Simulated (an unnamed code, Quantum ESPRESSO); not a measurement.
## ScBe3 (Pm-3m): what goes wrong in a phonon run

What do faulty inputs do to a phonon run on ScBe3 (Pm-3m)?

Program: Quantum ESPRESSO 7.5. Level of theory: DFT LDA, scalar-relativistic, plane waves, GBRV ultrasoft pseudopotentials. Results are calculated unless marked as measured.

Report form: the programs' logs are mostly left out.

The structure was built from a prototype and need not be the compound's stable phase.

## (1) The structure

It takes space group Pm-3m (No. 221, cubic). The conventional cell has a = 3.646 Å, b = 3.646 Å, c = 3.646 Å, α = 90.00°, β = 90.00°, γ = 90.00°. Nearest to Sc lie 12 Be at 2.58 Å. Be has 4 Sc at 2.58 Å and 8 Be at 2.58 Å nearest. Farther neighbours are not listed.

## (2) Self-consistent run for the response

Perturbation theory inherits every error of the wavefunctions, so the threshold is set near the limit of the arithmetic. Occupations are smeared.

Input file scf.in:

```
&control
   calculation = 'scf'
   prefix = 'x'
   outdir = './tmp'
   pseudo_dir = './pseudo'
   tprnfor = .true.
   tstress = .true.
/
&system
   ibrav = 1
   celldm(1) = 6.88981356
   nat = 4
   ntyp = 2
   ecutwfc = 45.0
   ecutrho = 270.0
   occupations = 'smearing'
   smearing = 'mv'
   degauss = 0.02
/
&electrons
   conv_thr = 1.0d-12
   mixing_beta = 0.7
   electron_maxstep = 100
/
ATOMIC_SPECIES
 Sc     44.9559  Sc.upf
 Be      9.0122  Be.upf
ATOMIC_POSITIONS crystal
 Sc     0.000000000   0.000000000   0.000000000
 Be     0.000000000   0.500000000   0.500000000
 Be     0.500000000   0.000000000   0.500000000
 Be     0.500000000   0.500000000   0.000000000
K_POINTS automatic
 10 10 10 0 0 0
```

Launch:

```bash
OMP_NUM_THREADS=1 mpirun -n 4 pw.x -nk 4 -in scf.in > scf.out
```

Elapsed: 7.3 s, on 4 MPI ranks of Intel Xeon Platinum 8488C (Sapphire Rapids), shared host.

This step gave:

* volume per atom: 12.12 Å³
* pressure: -0.04700 GPa
* gap on the k-mesh: 0 eV

The cell stands at -0.047 GPa, close enough for phonons.

## (3) Zone-centre response

At q = 0 one unit cell holds all displacements; symmetry groups them into irreducible representations that are solved one by one. With smeared occupations no response to a homogeneous field can be asked.

Input file ph.in:

```
phonons
&inputph
   prefix = 'x'
   outdir = './tmp'
   fildyn = 'g.dyn'
   tr2_ph = 1.0d-18
   alpha_mix(1) = 0.4
   nmix_ph = 8
/
0.000000000000 0.000000000000 0.000000000000
```

Launch:

```bash
OMP_NUM_THREADS=1 mpirun -n 4 ph.x -nk 4 -in ph.in > ph.out
```

Elapsed: 3.1 min, on 4 MPI ranks.

This step gave:

| Property | Result |
| --- | --- |
| largest acoustic frequency at the zone centre before the sum rule | -10.14 cm⁻¹ |
| highest optical zone-centre mode (no LO-TO term) | 455.8 cm⁻¹ |
| lowest optical zone-centre mode | -28.15 cm⁻¹ |

The acoustic modes at Γ come out as far as 10.1 cm⁻¹ from zero, where they should vanish, a sizeable error of basis and grid. The lowest optical mode is imaginary, 28i cm⁻¹, an instability at this level and on this k mesh.

## (4) Ground state: linear response under a hybrid

A fault is put into the input on purpose.

Changes to scf.in since step 2:

```diff
@@ -6,3 +6,2 @@
    tprnfor = .true.
-   tstress = .true.
 /
@@ -15,2 +14,3 @@
    ecutrho = 270.0
+   input_dft = 'pbe0'
    occupations = 'smearing'
@@ -20,5 +20,5 @@
 &electrons
-   conv_thr = 1.0d-12
+   conv_thr = 1.0d-10
    mixing_beta = 0.7
-   electron_maxstep = 100
+   electron_maxstep = 60
 /
@@ -33,2 +33,2 @@
 K_POINTS automatic
- 10 10 10 0 0 0
+ 2 2 2 0 0 0
```

Launch:

```bash
OMP_NUM_THREADS=1 mpirun -n 4 pw.x -nk 4 -in scf.in > scf.out
```

Wall time 4 min (4 MPI ranks).

The estimated accuracy by cycle runs 2e-01, 1e-01, 4e-02, ..., 3e-06, 4e-08, 9e-10 eV.

The run was cut off at its time limit.

The fault: linear response under a hybrid.

ph.x has no response for exact exchange; displaced cells are the way.

## (5) Self-consistent run for the response: a smearing far too narrow for the mesh

Changes to scf.in since step 4:

```diff
@@ -6,2 +6,3 @@
    tprnfor = .true.
+   tstress = .true.
 /
@@ -14,6 +15,5 @@
    ecutrho = 270.0
-   input_dft = 'pbe0'
    occupations = 'smearing'
    smearing = 'mv'
-   degauss = 0.02
+   degauss = 5.0d-04
 /
@@ -33,2 +33,2 @@
 K_POINTS automatic
- 2 2 2 0 0 0
+ 10 10 10 0 0 0
```

The job ended after 6.6 s (4 MPI ranks).

The program raised no error, yet the settings are not those of a careful run.

The fault: a smearing far too narrow for the mesh; the pressure is -0.09300 GPa against -0.04700 GPa in the sound run.

With so few points the Fermi surface is sampled by chance; width and mesh have to be chosen together.

## (6) Response at one wavevector: a smearing far too narrow for the mesh

The response is run on the faulty ground state of the step before.

Input file ph.in:

```
phonons
&inputph
   prefix = 'x'
   outdir = './tmp'
   fildyn = 'b.dyn'
   tr2_ph = 1.0d-18
   alpha_mix(1) = 0.4
   nmix_ph = 8
   niter_ph = 50
/
0.499999999907 0.000000000000 0.499999999907
```

Launch:

```bash
OMP_NUM_THREADS=1 mpirun -n 4 ph.x -nk 4 -in ph.in > ph.out
```

Wall time 4 min (4 MPI ranks).

The run was cut off at its time limit.

The fault: a smearing far too narrow for the mesh.

With so few points the Fermi surface is sampled by chance; width and mesh have to be chosen together.

## (7) Outcome

| Quantity | Value |
| --- | --- |
| Linear response under a hybrid (pw.x) | cut off at the time limit |
| A smearing far too narrow for the mesh (pw.x) | ran to the end; the pressure is -0.09300 GPa against -0.04700 GPa in the sound run |
| A smearing far too narrow for the mesh (ph.x) | cut off at the time limit |

**Reading.** With linear response under a hybrid and a smearing far too narrow for the mesh the run met its time limit without a result.

[Host names and launcher messages were left out of these logs when they were recorded.]

[Logs are printed without paths, hosts, clocks, repeated set-up lines and the standing remarks that a program may print on its own settings, such as how far it seeks lower states.]

[Hosts, paths, dates, database ids (printed as entryN), source tags and the programs' standing remarks are cut or masked in the printed files.]
